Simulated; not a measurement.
# Calculated records

```
! title: Electron–phonon scattering in BaNiSn in the AlB2 type
! method: DFT PBE, scalar-relativistic, plane waves, PAW; PAW set soft_1
! program: unnamed code
! settings of one run: cutoff 420 eV, 9×9×6 k-mesh, Methfessel-Paxton occupations, smearing width 0.2 eV, 12×12×8 scattering mesh, 3×3×2 q-mesh, PAW set soft 1
! cost: 9 runs, 36 min in all on 4 threads of Intel Xeon at 2.80GHz (Skylake/Cascade Lake), shared host (the runs of this entry)
! notes: The structure was built from a prototype and need not be the compound’s stable phase. This run has no spin polarisation, although Ni can carry a moment. The program’s warnings: eigensolver not converged and phonon interpolation lacks quadrupole term. The resistivity is not converged: the component that moves most changes by 29 % between the two finest meshes at 300 K. The structure is a hand-built model. At 800 K the mean free path from ρℓ/ρ falls to about 0.40 nm in the direction where it is shortest, a few atomic spacings, where real metals begin to saturate below the Boltzmann values. [rest of the remark cut]
! run: PBE, q 3×3×2, k 9×9×6, scattering 12×12×8
! coupling constant λ: 0.738
! log mean phonon energy ħω_log: 7.39 meV
! states at the Fermi level: 1.93 states/eV/spin/cell
! resistivity at 300 K: 51.2, 51.2, 233 μΩ cm (xx, yy, zz)
! Drude plasma energy: 4.34, 4.34, 2.06 eV (xx, yy, zz)
! resistivity times mean free path: 12.5, 12.5, 26.4 × 10⁻¹⁶ Ω m² (xx, yy, zz)
! change between its two finest scattering meshes: λ 24 %, resistivity at 300 K 29 %
! time of that run: 16 min
CELL_PARAMETERS angstrom
4.45723 0.00000 0.00000
-2.22861 3.86007 0.00000
0.00000 0.00000 5.07827
ATOMIC_POSITIONS crystal
Ba 0.00000 0.00000 0.00000
Sn 0.33333 0.66667 0.50000
Ni 0.66667 0.33333 0.50000
```

[Logs are printed without paths, hosts, clocks, repeated set-up lines and the standing remarks that a program may print on its own settings, such as how far it seeks lower states.]

[Hosts, paths, dates, database ids (printed as entryN), source tags and the programs' standing remarks are cut or masked in the printed files.]
